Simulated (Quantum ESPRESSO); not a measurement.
# Bands by layer and vacuum level of the (110) face of zinc-blende AlP (18-atom slab), part 5 of 5

Aim: the bands that angle-resolved photoemission would see on the (110) face of zinc-blende AlP (18-atom slab), and the vacuum level.

Quantum ESPRESSO 7.5; DFT, PBEsol, plane waves, ultrasoft GBRV pseudopotentials, scalar-relativistic.

So far, gap on the k-mesh (eV): step 3 (self-consistent run) 1.06.

### 6. Bands by layer (continued)

A(k,E), total over k along the path and E. Zero: valence-band maximum.

Ten even steps from '0' (0.1 eV⁻¹) to '9' (11.7 eV⁻¹), each cell a mean:
```
2223234566666656777788655567776542222
3333346566543344445566554345643334443
3334555643344544443455556554454453333
3444433343333455556532222222234544443
4433222122222233333321112221111233334
2221211112222221110000000001111211222
1121000001111000000000000000000012211
1100000000000000000000000000000000011
0000000011211110000000000000000000000
1111122345566654333332222222222221111
2222334554445568999976654443433322222
4444545544444455789985455554445544444
5566555444444555421256433444444555555
6654455554443333211113543334444457766
4333555422223221112222134333444433334
1134443222322111111223311221111100011
2332221111111112221122343210000001122
6543332222222232222222245543333345666
3332222222222222222222222455455664333
0000000000000000000000000012322100000
0000000000000000000000000000000000000
0000000000000000000000000000000000000
```
Columns: k along the path (Å⁻¹) from 0 to 2.78 (not evenly spaced); rows upwards: E (eV) from -7.07 to 4.97.

A(k,E), top over k along the path and E. Zero: valence-band maximum.

Values in eV⁻¹, 12 rows by 16 columns, each cell a mean:
```
0.93 0.97 1.15 1.53 1.49 1.36 1.42 1.59 1.81 1.85 1.35 1.53 1.61 1.05 0.89 0.92
1.01 1.17 1.32 1.24 1.00 1.16 1.26 1.32 1.37 1.05 1.03 1.00 1.04 1.21 1.19 1.01
0.80 0.72 0.77 0.77 0.91 0.90 1.02 1.03 0.84 0.62 0.71 0.74 0.74 0.70 0.65 0.80
0.65 0.59 0.23 0.23 0.45 0.42 0.26 0.18 0.15 0.11 0.12 0.16 0.20 0.42 0.68 0.64
0.30 0.20 0.19 0.27 0.48 0.42 0.30 0.25 0.24 0.23 0.21 0.21 0.21 0.20 0.23 0.31
0.94 0.95 1.03 1.39 1.53 1.63 1.85 2.04 1.84 1.46 1.28 1.14 1.10 1.06 0.99 0.94
1.45 1.39 1.36 1.35 1.34 1.39 1.45 1.41 1.59 1.36 1.11 1.19 1.19 1.23 1.28 1.43
0.91 0.93 1.29 1.24 0.95 0.90 0.72 0.58 0.59 0.88 1.00 0.94 1.06 1.16 1.23 1.02
0.64 1.10 0.97 0.67 0.64 0.53 0.49 0.54 0.57 0.83 0.71 0.49 0.36 0.29 0.28 0.46
1.35 0.98 0.70 0.56 0.53 0.60 0.63 0.58 0.58 0.69 1.10 1.07 0.91 1.05 1.35 1.43
0.26 0.21 0.18 0.22 0.25 0.22 0.23 0.26 0.25 0.22 0.25 0.62 0.81 0.69 0.39 0.27
0.05 0.04 0.04 0.04 0.04 0.04 0.04 0.04 0.04 0.04 0.05 0.07 0.09 0.07 0.06 0.05
```
Columns: k along the path (Å⁻¹) from 0 to 2.78 (not evenly spaced); rows upwards: E (eV) from -7.07 to 4.97.

A(k,E), middle over k along the path and E. Zero: valence-band maximum.

Ten even steps from '0' (0.06 eV⁻¹) to '9' (4.87 eV⁻¹), each cell a mean:
```
2222233455566556777766544456566532222
3333335456542233334454443335732223333
3323344642234433332356666554353333233
2334433232222345555531111222235533332
4433321012222222222100000000001243334
2221100011111111000000000000000012222
1111000000110000000000000000000000111
0000000000000000000000000000000000000
0000000001111100000000000000000000000
0000111234445443211111111110000000000
1111123443333456887766544333332211111
2223443433333444589964454444445543322
5566444333334445421256323433333455555
7765554443333332111113532233333347887
3333544422223211111111134333444543233
0133332222221100112222111222111100000
2221111111111111211112331100000000112
4332322222222222111111246532222234544
3333222222223322222222222455455664333
0000000000000000011100000012221100000
0000000000000000000000000000000000000
0000000000000000000000000000000000000
```
Columns: k along the path (Å⁻¹) from 0 to 2.78 (not evenly spaced); rows upwards: E (eV) from -7.07 to 4.97.

Peaks of A(k,E) at the labelled points: for each region the eleven nearest the zero at most, each over 6 % of that point's highest, and the highest may be left out; weight and spread sum the levels within three half widths or 0.3 eV, so near peaks share levels. Peaks of the spectral function, the first 40 of 128 rows:

```tsv
point	weight on	E (eV)	A (1/eV)	weight near the peak	rms spread of levels (eV)
X	total	-4.47	8.482	7	0.158
X	total	-2.15	9.133	9	0.279
X	total	-1.55	6.048	8	0.358
X	total	-0.47	3.681	2	0.063
X	total	1.15	3.287	2	0.081
X	total	1.81	2.68	3	0.48
X	total	2.47	5.965	5	0.19
X	total	2.79	5.122	7	0.349
X	total	3.27	4.499	6	0.379
X	total	3.75	4.908	6	0.37
X	total	4.19	5.157	5	0.26
X	top	-4.53	2.16	1.791	0.147
X	top	-3.03	1.436	0.968	0.181
X	top	-2.01	1.212	1.269	0.296
X	top	-1.37	1.844	1.572	0.179
X	top	-0.47	1.406	0.838	0.063
X	top	1.17	1.112	0.734	0.081
X	top	2.47	1.012	0.908	0.201
X	top	2.85	1.077	1.405	0.346
X	top	3.25	1.07	1.369	0.365
X	top	3.75	1.098	1.431	0.381
X	top	4.19	1.255	1.188	0.256
X	middle	-4.43	2.661	2.02	0.158
X	middle	-2.65	3.356	4.469	0.269
X	middle	-2.19	4.72	5.273	0.301
X	middle	-1.15	1.346	1.135	0.239
X	middle	1.11	0.722	0.36	0.073
X	middle	1.81	1.272	1.256	0.374
X	middle	2.45	2.613	1.938	0.163
X	middle	3.33	1.575	2.038	0.38
X	middle	3.75	1.937	2.265	0.354
X	middle	4.19	1.806	1.802	0.251
X	middle	4.83	1.293	1.467	0.357
Γ	total	-4.01	2.662	3	0.431
Γ	total	-3.37	5.082	3	0.068
Γ	total	-2.53	5.753	5	0.254
Γ	total	-1.97	6.12	8	0.389
Γ	total	-1.55	6.35	7	0.292
Γ	total	-0.67	6.662	8	0.356
Γ	total	-0.11	8.308	7	0.217
```

### 7. What came out

```yaml
ionisation_potential: 5.73 eV
electron_affinity_kohn_sham: 4.67 eV
```

What this shows: The valence top of the (110) face of zinc-blende AlP (18-atom slab) lies 5.73 eV below the vacuum and the lowest empty level 4.67 eV. Only the strongest levels a point were stored, too few to count surface states. At 21.2 eV the valence spectrum has its highest listed peaks within 10.8 eV at 0.4 eV (P 3p), 1.3 eV (P 3p) and 4.9 eV (P 3p). At 1486.7 eV the valence spectrum has its highest listed peaks within 11.4 eV at 1.4 eV (P 3p), 2.0 eV (P 3p), 2.6 eV (P 3p), 4.9 eV (Al 3s) and 9.5 eV (P 3s). The shell named is the one with most of the intensity, cross sections included, not always the one with most states there. In the main run, from 1486.7 eV towards hard X-rays the P 3s share grows by 19 points, as its cross section falls more slowly with photon energy than those of the shells it gains on. The affinity uses the Kohn–Sham gap, which is too small, so the true affinity is lower and the true ionisation potential usually higher.

Measured cost of this study's runs, whether or not they are used above (PBEsol, AlP, 18 atoms, cutoff 544.2 eV), on shared hosts:

| program | run | k-mesh | hardware | wall time |
| --- | --- | --- | --- | --- |
| Quantum ESPRESSO's pw.x | relaxation of atoms (stopped at its time limit) | 6×4×1 | 4 MPI ranks of Arm Neoverse V2 | 26 min |
| Quantum ESPRESSO's pw.x | SCF | 8×6×1 | 4 MPI ranks of Arm Neoverse V2 | 3.8 min |
| Quantum ESPRESSO's pp.x and average.x | post-processing | 8×6×1 | 1 thread of Arm Neoverse V2 | 2.5 s |
| Quantum ESPRESSO's projwfc.x | projections | 8×6×1 | 4 MPI ranks of Arm Neoverse V2 | 3.1 s |
| Quantum ESPRESSO's pw.x | bands at fixed density | – | 4 MPI ranks of Arm Neoverse V2 | 8 min |

Each time is that of one step. Some steps read the files of earlier runs, which need not all be listed here.

[Logs are printed without paths, hosts, clocks, repeated set-up lines and the standing remarks that a program may print on its own settings, such as how far it seeks lower states.]

[Hosts, paths, dates, database ids (printed as entryN), source tags and the programs' standing remarks are cut or masked in the printed files.]

[Maps of the electrostatic potential energy from the unnamed code leave out the sawtooth potential of an applied field or a dipole correction, so their vacuum need not be flat; work functions include it.]
